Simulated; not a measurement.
## How fast states decay through LiCaBr3

Wanted: the relaxed cell of LiCaBr3, its band edges and its decay constants. It is built by putting Li for Rb in the RbCaBr3 structure of space group Cm, with the volume rescaled by atomic radii. The parent structure comes from the Materials Project.

Method: PBE DFT, plane waves, PAW files, in the first sound run; inputs show where later runs differ.

The structure was built from a prototype and need not be the compound's stable phase.

**1. Starting point**

Symmetry: Cm, No. 8, monoclinic system. Conventional cell: a = 7.463 Å, b = 7.466 Å, c = 5.276 Å, α = 90.00°, β = 90.09°, γ = 90.00°. Nearest to Li lie 9 Br at 3.66 to 3.77 Å. Nearest to Ca lie 6 Br at 2.62 to 2.66 Å. Nearest to Br lie 2 Ca at 2.62 to 2.66 Å. Nearest to Br lie 2 Ca at 2.63 to 2.64 Å. It derives from RbCaBr3. Li for Rb in the RbCaBr3 structure of space group Cm. Farther neighbours and most contacts between anions are not listed.

**2. Cell and atoms at rest**

The substituted atoms don't fit the parent's cell, so cell and atoms relax together. A small smearing keeps the run stable in case the gap closes on the way.

input.yaml reads:

```yaml
crystal:
  lattice:
    - [3.731453787, -3.7331513056, 0.0]
    - [3.731453787, 3.7331513056, 0.0]
    - [-0.0081153705, 0.0, 5.2758354451]
  atoms:
    - { symbol: Li, position: [0.998364, 0.998364, 0.998102] }
    - { symbol: Ca, position: [0.495148, 0.495148, 0.483013] }
    - { symbol: Br, position: [0.495605, 0.998461, 0.485819] }
    - { symbol: Br, position: [0.507701, 0.507701, 0.983957] }
    - { symbol: Br, position: [0.998461, 0.495605, 0.485819] }
kpoints:
  mp_grid: { grid: [4, 4, 4] }
scf:
  occupations: { method: gaussian, width: 0.03 }
hamiltonian:
  xc: pbe
output:
  forces: true
  stress: true
relax:
  f_tol: 0.02
  max_steps: 60
  cell: {}
```

Run with:

```sh
dft run input.yaml --threads 2 --pin off --max-ram 4096MiB --backend cpu --events-out ev --progress --plain --runs-dir out
```

Numbers of over 12 decimals in the logs are rounded to 6 here.

Output:

```text
Engine: dft, aarch64-unknown-linux-gnu
Pseudopotentials: kind: paw
Pseudopotential: Li, paw, valence charge 3, recommended cutoff 420 eV (normal), Li.paw
Pseudopotential: Ca, paw, valence charge 10, recommended cutoff 420 eV (normal), Ca.paw
Pseudopotential: Br, paw, valence charge 7, recommended cutoff 420 eV (normal), Br.paw
Functional definition: PBE
  parameter kappa = 0.804
  parameter beta = 0.066725
  exchange = pbe_x(kappa = kappa, mu = beta*pi^2/3)
  correlation = pbe_c(beta = beta)
Crystal: 5 atoms, lattice volume = 146.986 Å³
Basis set: ecut = 420 eV, 2897 PW (Γ), exchange–correlation on 72×72×72 points (8 copies of the dense FFT grid, shifted against one another)
Bands: 22, of which v1, the nominal top of the filled ones, is band 17 counted from 1 (16 counted from 0)
Symmetry: 2 space group operations
Space group: Cm (ITA 8), of the structure as read, at distance tolerance 5.3e-5 Å
k-points: 24 of 64 (time reversal used)
Non-local potential: Li, projectors of the file, l = 0: 3, l = 1: 2, l = 2: 1
Non-local potential: Ca, projectors of the file, l = 0: 3, l = 1: 2, l = 2: 2
Non-local potential: Br, projectors of the file, l = 0: 2, l = 1: 2, l = 2: 2
PAW form: soft (Blöchl's): semilocal exchange-correlation on the pseudo side does not see the compensation charge
PAW one-centre angular grid: Li, 110 points (default); XC on 64 Gauss nodes
PAW one-centre angular grid: Ca, 110 points (default); XC on 64 Gauss nodes
PAW one-centre angular grid: Br, 110 points (default); XC on 64 Gauss nodes
Initial density: superposition of atomic densities (neutral atoms: chi_scale 0, normalization atom), corrected by the library's trained network
Initial wavefunctions: pseudopotential atomic-orbital guess
Functional: x = pbe(κ = 0.804, μ = 0.219515), c = pbe(β = 0.066725)
SCF iter   1: F=—  HF=-10378.262622 eV  |F-HF|=—  |Δ(HF+E_count)|=         —  Δρ=8.33e-4  dr2=1.18e-3  ethr=1.77e-3  ⟨swp⟩=10.2  Hψ=3550  notcnv=0
preconditioner: auto → Resta (q_TF=auto, 2.138 Å⁻¹)  ε∞=3.2  [insulator: Δε(μ)=2.997 eV  Ē_g=10.008 eV  σ=0.030 eV  W_gap=1.00  n_scr=26 (ndim 8)  ℏωp=15.0 eV  f_vac=0.106  D(μ)=0.00/eV (n_scr^D=0)  ε∞_Penn≈3.2]
SCF iter   2: F=—  HF=-10378.262854 eV  |F-HF|=—  |Δ(HF+E_count)|=   2.32e-4  Δρ=3.05e-4  dr2=1.36e-4  ethr=3.46e-6  ⟨swp⟩=3.8  Hψ=1403  notcnv=0  defer=17
SCF iter   3: F=—  HF=-10378.262974 eV  |F-HF|=—  |Δ(HF+E_count)|=   1.20e-4  Δρ=1.30e-4  dr2=2.07e-5  ethr=3.99e-7  ⟨swp⟩=2.1  Hψ=751  notcnv=0  defer=17
SCF iter   4: F=—  HF=-10378.262962 eV  |F-HF|=—  |Δ(HF+E_count)|=   1.24e-5  Δρ=3.29e-5  dr2=1.70e-6  ethr=6.10e-8  ⟨swp⟩=2.0  Hψ=860  notcnv=0  defer=18
iter 5 did not close the SCF: its close was put off for the readings that it lacked (scf_convergence_deferred on its scf_iter line)
SCF iter   5: F=-10378.262964 eV  HF=-10378.262964 eV  |F-HF|=3.33e-8  |Δ(HF+E_count)|=   2.37e-6  Δρ=3.84e-6  dr2=3.06e-8  ethr=4.99e-9  ⟨swp⟩=2.0  Hψ=792  notcnv=0  defer=17
SCF iter   6: F=-10378.262964 eV  HF=-10378.262964 eV  |F-HF|=3.52e-9  |Δ(HF+E_count)|=   3.95e-8  Δρ=1.18e-6  dr2=3.17e-9  ethr=9.00e-11  ⟨swp⟩=3.0  Hψ=1987  notcnv=0
SCF 1 converged in 6 iterations: F = -10378.262964 eV  dr2 = 3.17e-9
  greatest PAW one-centre occupation: 1.000 electrons in one spin orbital (limit 2), on the Li atom at site 0 (counted from 0), in its partial waves of l = 0
relax step   1: F+E_penalty+E_count = -10378.26296430 eV  Δ(F+E_penalty+E_count) = +0.000e0 eV  max|allowed force component| = 1.867e-1 eV/Å  Δτ_max = 0.0000 Å  P = +6.804 GPa  Ω = 146.986 Å³  (6 SCF iters, dr2 threshold 1.00e-7 eV, accepted)
Crystal: 5 atoms, lattice volume = 169.495 Å³
Basis set: ecut = 420 eV, 3287 PW (Γ), exchange–correlation on 72×72×72 points (8 copies of the dense FFT grid, shifted against one another)
Initial density: handed on by an earlier stage of this run
Initial wavefunctions: those handed on with the density
iter 1 solved again at ethr=6.33e-4 eV; its pass at ethr=3.10e-3 eV (dr2=2.15e-1 eV) is discarded
SCF iter   1: F=—  HF=-10378.920328 eV  |F-HF|=—  |Δ(HF+E_count)|=         —  Δρ=6.23e-3  dr2=2.16e-1  ethr=6.33e-4  ⟨swp⟩=1.0  Hψ=3745  notcnv=0
preconditioner: auto → Resta (q_TF=auto, 2.087 Å⁻¹)  ε∞=3.0  [insulator: Δε(μ)=3.013 eV  Ē_g=9.769 eV  σ=0.030 eV  W_gap=1.00  n_scr=26 (ndim 8)  ℏωp=14.0 eV  f_vac=0.171  D(μ)=0.00/eV (n_scr^D=0)  ε∞_Penn≈3.0]
SCF iter   2: F=—  HF=-10378.842750 eV  |F-HF|=—  |Δ(HF+E_count)|=   7.76e-2  Δρ=3.11e-3  dr2=5.88e-2  ethr=6.33e-4  ⟨swp⟩=3.3  Hψ=1185  notcnv=0  defer=8
SCF iter   3: F=—  HF=-10378.817197 eV  |F-HF|=—  |Δ(HF+E_count)|=   2.56e-2  Δρ=5.81e-4  dr2=1.61e-3  ethr=1.73e-4  ⟨swp⟩=3.5  Hψ=1198  notcnv=0  defer=14
SCF iter   4: F=—  HF=-10378.817210 eV  |F-HF|=—  |Δ(HF+E_count)|=   1.38e-5  Δρ=1.78e-4  dr2=8.25e-5  ethr=4.74e-6  ⟨swp⟩=2.5  Hψ=940  notcnv=0  defer=18
SCF iter   5: F=—  HF=-10378.817264 eV  |F-HF|=—  |Δ(HF+E_count)|=   5.38e-5  Δρ=5.75e-5  dr2=8.53e-6  ethr=2.43e-7  ⟨swp⟩=2.0  Hψ=872  notcnv=0  defer=18
SCF iter   6: F=—  HF=-10378.817268 eV  |F-HF|=—  |Δ(HF+E_count)|=   3.67e-6  Δρ=1.73e-5  dr2=9.55e-7  ethr=2.51e-8  ⟨swp⟩=2.0  Hψ=852  notcnv=0  defer=18
SCF iter   7: F=-10378.817269 eV  HF=-10378.817269 eV  |F-HF|=5.40e-8  |Δ(HF+E_count)|=   1.23e-6  Δρ=3.89e-6  dr2=5.39e-8  ethr=1.47e-9  ⟨swp⟩=5.0  Hψ=1980  notcnv=0
SCF 2 converged in 7 iterations: F = -10378.817269 eV  dr2 = 5.39e-8
relax step   2: F+E_penalty+E_count = -10378.81726908 eV  Δ(F+E_penalty+E_count) = -5.543e-1 eV  max|allowed force component| = 6.833e-2 eV/Å  Δτ_max = 0.0208 Å  P = +1.643 GPa  Ω = 169.495 Å³  energy of the carried Pulay correction = -1.103e-3 eV  (7 SCF iters, dr2 threshold 5.00e-7 eV, accepted)
Crystal: 5 atoms, lattice volume = 178.418 Å³
Basis set: ecut = 420 eV, 3431 PW (Γ), exchange–correlation on 72×72×72 points (8 copies of the dense FFT grid, shifted against one another)
iter 1 solved again at ethr=9.71e-5 eV; its pass at ethr=3.10e-3 eV (dr2=3.30e-2 eV) is discarded
SCF iter   1: F=—  HF=-10378.894670 eV  |F-HF|=—  |Δ(HF+E_count)|=         —  Δρ=2.87e-3  dr2=3.34e-2  ethr=9.71e-5  ⟨swp⟩=1.9  Hψ=3692  notcnv=0
preconditioner: auto → Resta (q_TF=auto, 2.070 Å⁻¹)  ε∞=3.0  [insulator: Δε(μ)=3.040 eV  Ē_g=9.565 eV  σ=0.030 eV  W_gap=1.00  n_scr=26 (ndim 8)  ℏωp=13.6 eV  f_vac=0.171  D(μ)=0.00/eV (n_scr^D=0)  ε∞_Penn≈3.0]
SCF iter   2: F=—  HF=-10378.885038 eV  |F-HF|=—  |Δ(HF+E_count)|=   9.63e-3  Δρ=1.36e-3  dr2=7.75e-3  ethr=9.71e-5  ⟨swp⟩=3.4  Hψ=1108  notcnv=0
[...]
relax step   7: F+E_penalty+E_count = -10379.34301371 eV  Δ(F+E_penalty+E_count) = -1.529e-1 eV  max|allowed force component| = 4.472e-1 eV/Å  Δτ_max = 0.1953 Å  P = -0.128 GPa  Ω = 183.278 Å³  energy of the carried Pulay correction = -1.705e-3 eV  (6 SCF iters, dr2 threshold 5.00e-7 eV, accepted)
relax step   8: F+E_penalty+E_count = -10379.48609324 eV  Δ(F+E_penalty+E_count) = -1.431e-1 eV  max|allowed force component| = 3.503e-1 eV/Å  Δτ_max = 0.1952 Å  P = +0.071 GPa  Ω = 182.776 Å³  energy of the carried Pulay correction = -1.684e-3 eV  (6 SCF iters, dr2 threshold 5.00e-7 eV, accepted)
relax step   9: F+E_penalty+E_count = -10379.59903414 eV  Δ(F+E_penalty+E_count) = -1.129e-1 eV  max|allowed force component| = 2.089e-1 eV/Å  Δτ_max = 0.1950 Å  P = +0.347 GPa  Ω = 183.443 Å³  energy of the carried Pulay correction = -1.712e-3 eV  (6 SCF iters, dr2 threshold 5.00e-7 eV, accepted)
relax step  10: F+E_penalty+E_count = -10379.63796771 eV  Δ(F+E_penalty+E_count) = -3.893e-2 eV  max|allowed force component| = 1.276e-1 eV/Å  Δτ_max = 0.1943 Å  P = +0.477 GPa  Ω = 187.319 Å³  energy of the carried Pulay correction = -1.872e-3 eV  (6 SCF iters, dr2 threshold 5.00e-7 eV, accepted)
relax step  11: F+E_penalty+E_count = -10379.68646056 eV  Δ(F+E_penalty+E_count) = -4.849e-2 eV  max|allowed force component| = 1.293e-1 eV/Å  Δτ_max = 0.1897 Å  P = -0.122 GPa  Ω = 192.200 Å³  energy of the carried Pulay correction = -2.069e-3 eV  (6 SCF iters, dr2 threshold 5.00e-7 eV, accepted)
relax step  12: F+E_penalty+E_count = -10379.74247928 eV  Δ(F+E_penalty+E_count) = -5.602e-2 eV  max|allowed force component| = 1.398e-1 eV/Å  Δτ_max = 0.1908 Å  P = -0.222 GPa  Ω = 194.028 Å³  energy of the carried Pulay correction = -2.141e-3 eV  (6 SCF iters, dr2 threshold 5.00e-7 eV, accepted)
relax step  13: F+E_penalty+E_count = -10379.76841507 eV  Δ(F+E_penalty+E_count) = -2.594e-2 eV  max|allowed force component| = 2.366e-1 eV/Å  Δτ_max = 0.1960 Å  P = -0.027 GPa  Ω = 194.185 Å³  energy of the carried Pulay correction = -2.147e-3 eV  (6 SCF iters, dr2 threshold 5.00e-7 eV, accepted)
relax step  14: F+E_penalty+E_count = -10379.81013856 eV  Δ(F+E_penalty+E_count) = -4.172e-2 eV  max|allowed force component| = 4.157e-2 eV/Å  Δτ_max = 0.1860 Å  P = +0.031 GPa  Ω = 192.915 Å³  energy of the carried Pulay correction = -2.097e-3 eV  (6 SCF iters, dr2 threshold 5.00e-7 eV, accepted)
relax step  15: F+E_penalty+E_count = -10379.81416299 eV  Δ(F+E_penalty+E_count) = -4.024e-3 eV  max|allowed force component| = 1.392e-2 eV/Å  Δτ_max = 0.0228 Å  P = -0.006 GPa  Ω = 193.637 Å³  energy of the carried Pulay correction = -2.126e-3 eV  (6 SCF iters, dr2 threshold 2.14e-7 eV, accepted)
relax step  16: F+E_penalty+E_count = -10379.82126924 eV  Δ(F+E_penalty+E_count) = -7.106e-3 eV  max|allowed force component| = 1.396e-2 eV/Å  Δτ_max = 0.0000 Å  P = +0.067 GPa  Ω = 193.637 Å³  stress off target by 1.23e-1 GPa  SCF on the basis re-selected at this cell (its energy is not comparable with the rows above)  (7 SCF iters)
relax step  17: F+E_penalty+E_count = -10379.82185552 eV  Δ(F+E_penalty+E_count) = -5.863e-4 eV  max|allowed force component| = 2.247e-3 eV/Å  Δτ_max = 0.0115 Å  P = +0.007 GPa  Ω = 194.513 Å³  energy of the carried Pulay correction = -3.402e-5 eV  (6 SCF iters, dr2 threshold 3.79e-8 eV, accepted)
relax step  18: F+E_penalty+E_count = -10379.82188581 eV  Δ(F+E_penalty+E_count) = -3.029e-5 eV  max|allowed force component| = 4.030e-3 eV/Å  Δτ_max = 0.0029 Å  P = -0.006 GPa  Ω = 194.652 Å³  energy of the carried Pulay correction = -3.934e-5 eV  (7 SCF iters, accepted)
iter 1 solved again at ethr=2.50e-6 eV; its pass at ethr=3.10e-3 eV (dr2=8.50e-4 eV) is discarded
SCF iter   1: F=—  HF=-10379.821871 eV  |F-HF|=—  |Δ(HF+E_count)|=         —  Δρ=1.31e-5  dr2=2.42e-8  ethr=2.50e-6  ⟨swp⟩=3.2  Hψ=4978  notcnv=0
eigensolver tolerance schedule: the retry pair's looser diagonalisation over-reported the residual by 35084.08 of it (diagonalisation noise at an unbounded share of the residual, at the tolerance the schedule requests for it); recorded, not acted on — ethr = c·dr2/N_el stays at c = 1.0e-1
preconditioner: auto → Resta (q_TF=auto, 2.040 Å⁻¹)  ε∞=2.8  [insulator: Δε(μ)=4.170 eV  Ē_g=9.654 eV  σ=0.030 eV  W_gap=1.00  n_scr=26 (ndim 8)  ℏωp=13.0 eV  f_vac=0.241  D(μ)=0.00/eV (n_scr^D=0)  ε∞_Penn≈2.8]
SCF iter   2: F=—  HF=-10379.821912 eV  |F-HF|=—  |Δ(HF+E_count)|=   4.08e-5  Δρ=6.53e-6  dr2=5.67e-9  ethr=7.12e-11  ⟨swp⟩=4.4  Hψ=1552  notcnv=0
SCF iter   3: F=—  HF=-10379.821918 eV  |F-HF|=—  |Δ(HF+E_count)|=   6.14e-6  Δρ=3.84e-6  dr2=1.89e-9  ethr=1.67e-11  ⟨swp⟩=2.5  Hψ=842  notcnv=0
SCF iter   4: F=-10379.821921 eV  HF=-10379.821921 eV  |F-HF|=1.93e-9  |Δ(HF+E_count)|=   3.26e-6  Δρ=1.34e-7  dr2=1.24e-11  ethr=1.00e-12  ⟨swp⟩=4.1  Hψ=2545  notcnv=0
SCF 19 converged in 4 iterations: F = -10379.821921 eV  dr2 = 1.24e-11
relax step  19: F+E_penalty+E_count = -10379.82192143 eV  Δ(F+E_penalty+E_count) = -3.562e-5 eV  max|allowed force component| = 4.027e-3 eV/Å  Δτ_max = 0.0000 Å  P = -0.006 GPa  Ω = 194.652 Å³  stress off target by 9.66e-3 GPa  SCF on the basis re-selected at this cell (its energy is not comparable with the rows above)  (4 SCF iters)
basis re-selected at this cell: Δ(F+E_penalty+E_count) = -3.562e-5 eV, ΔP = -0.000 GPa vs the last step (what re-selecting the basis moved, of the pressure what is left beyond the Pulay correction that the steps carried, after the strain that the cell walked since its last selection, with what the two solves' SCF thresholds leave and, on support functions, any second-order correction that the steps lacked; it is no m [...]
SCF converged after 4 iterations
Free energy (F): -10379.821921 eV
Harris-Foulkes:  -10379.821921 eV  (|F-HF|=1.93e-9)
Internal energy: -10379.821921 eV  (E = F + TS)
E sigma→0 (E₀):  -10379.821921 eV
Fermi energy:    1.978254 eV
--- Per-component energies (eV) ---
  E_band       = -395.901608
  E_kinetic    = 700.136640
  E_local      = -2304.104045  (includes V_loc(G=0)·N_el)
  E_nonlocal   = 240.985912
  E_hartree    = 788.041745
  E_xc         = -942.777285
  E_vxc        = -497.185405  (∫ρ·V_xc dr)
  E_paw        = -7619.018899  (= ΣΔE_a)
  E_vpaw       = -111.818161  (= ΣTr[D̂ρ^β])
  E_aug_tail   = 0.000011  (compensation charges beyond the density's cutoff)
  E_ewald      = -1243.086001
  E_smearing   = -0.000000  (= −TS)
  E_closure    = -0.000000  (closes the sum)
  Σ components = -10379.821921   (vs F -10379.821921, Δ=0.00e0)
--- Forces (eV/Å), atoms counted from 1 ---
  atom   1  Li    -0.00042948     0.00000000     0.00402651
  atom   2  Ca     0.00217750     0.00000000     0.00288470
  atom   3  Br    -0.00072814    -0.00320272    -0.00154666
  atom   4  Br    -0.00028842     0.00000000    -0.00381895
  atom   5  Br    -0.00072814     0.00320272    -0.00154666
  max |Σ_I F_I| component: 3.33e-6 eV/Å
--- Stress (GPa, compression-positive) ---
       -0.001577       0.000000       0.003171
        0.000000      -0.009663      -0.000000
        0.003171      -0.000000      -0.006499
  P = ⅓ Tr σ = -0.0059 GPa (-0.059 kbar)
--- Relaxed structure (17 steps of the walk, 17 accepted, 2 SCFs on fresh bases) ---
  F+E_penalty+E_count = -10379.82192143 eV   max|allowed force component| = 4.027e-3 eV/Å   (the final SCF, on the basis selected at the relaxed cell)
  cell:  # Å, volume = 194.6516 Å³
    - [4.213379, -3.989174, -0.156522]
    - [4.213379, 3.989174, -0.156522]
    - [-0.230467, 0.0, 5.799040]
  atoms:
    - { symbol: Li, position: [0.833398, 0.833398, 1.152756] }
    - { symbol: Ca, position: [0.522348, 0.522348, 0.463835] }
    - { symbol: Br, position: [0.555827, 1.028003, 0.430784] }
    - { symbol: Br, position: [0.555704, 0.555704, 0.958552] }
    - { symbol: Br, position: [1.028003, 0.555827, 0.430784] }
```

Elapsed: 65 s, on 2 threads of Arm Neoverse V2, shared host; peak memory 0.4 GiB; 2.1 min of CPU time.

The steps of the relaxation:

| step | energy less that of the first step (eV) | largest force component (eV/Å) | pressure (GPa) | volume (Å³) |
| --- | --- | --- | --- | --- |
| 1 | 0.0000 | 0.1867 | 6.80 | 146.99 |
| 2 | -0.5543 | 0.0683 | 1.64 | 169.49 |
| 3 | -0.6198 | 0.1272 | 0.39 | 178.42 |
| 4 | -0.6864 | 0.2859 | -0.19 | 183.42 |
| 5 | -0.7864 | 0.3988 | -0.40 | 185.31 |
| 6 | -0.9271 | 0.4620 | -0.34 | 184.82 |
| 7 | -1.0801 | 0.4472 | -0.13 | 183.28 |
| 8 | -1.2231 | 0.3503 | 0.07 | 182.78 |
| 9 | -1.3361 | 0.2089 | 0.35 | 183.44 |
| 10 | -1.3750 | 0.1276 | 0.48 | 187.32 |
| 11 | -1.4235 | 0.1293 | -0.12 | 192.20 |
| 12 | -1.4795 | 0.1398 | -0.22 | 194.03 |
| 13 | -1.5055 | 0.2366 | -0.03 | 194.19 |
| 14 | -1.5472 | 0.0416 | 0.03 | 192.91 |
| 15 | -1.5512 | 0.0139 | -0.01 | 193.64 |
| 16* | -1.5583 | 0.0140 | 0.07 | 193.64 |
| 17 | -1.5589 | 0.0022 | 0.01 | 194.51 |
| 18 | -1.5589 | 0.0040 | -0.01 | 194.65 |
| 19* | -1.5590 | 0.0040 | -0.01 | 194.65 |

Relaxation steps marked * repeat the geometry before them on a plane-wave basis chosen anew for their cell, so energy and pressure can jump there.

The run keeps the 2 symmetry operations that it works with, so distortions that break them were not tested.

| cell as run | before | after | change |
| --- | --- | --- | --- |
| a (Å) | 5.278 | 5.804 | +10.0 % |
| b (Å) | 5.278 | 5.804 | +10.0 % |
| c (Å) | 5.276 | 5.804 | +10.0 % |
| α (°) | 90.06 | 93.20 | +3.5 % |
| β (°) | 90.06 | 93.20 | +3.5 % |
| γ (°) | 90.03 | 86.83 | -3.6 % |
| volume (Å³/atom) | 29.40 | 38.93 | +32.4 % |

The atoms that moved most (Å, as changes of fractional coordinates times the final cell):

| atom | dx | dy | dz | length |
| --- | --- | --- | --- | --- |
| Li1 | -1.426 | 0.000 | 0.948 | 1.712 |
| Br3 | 0.391 | -0.122 | -0.333 | 0.528 |
| Br5 | 0.391 | 0.122 | -0.333 | 0.528 |
| Br4 | 0.410 | 0.000 | -0.162 | 0.441 |
| Ca2 | 0.234 | 0.000 | -0.120 | 0.263 |

This step gave:

```
free energy  : -10379.8219 eV
Fermi energy : 1.978 eV
pressure     : -0.005913 GPa
```

The largest force component on a free atom ends at 0.0040 eV/Å.

(Continued in part 2 of 3.)

[Logs are printed without paths, hosts, clocks, repeated set-up lines and the standing remarks that a program may print on its own settings, such as how far it seeks lower states.]

[Hosts, paths, dates, database ids (printed as entryN), source tags and the programs' standing remarks are cut or masked in the printed files.]
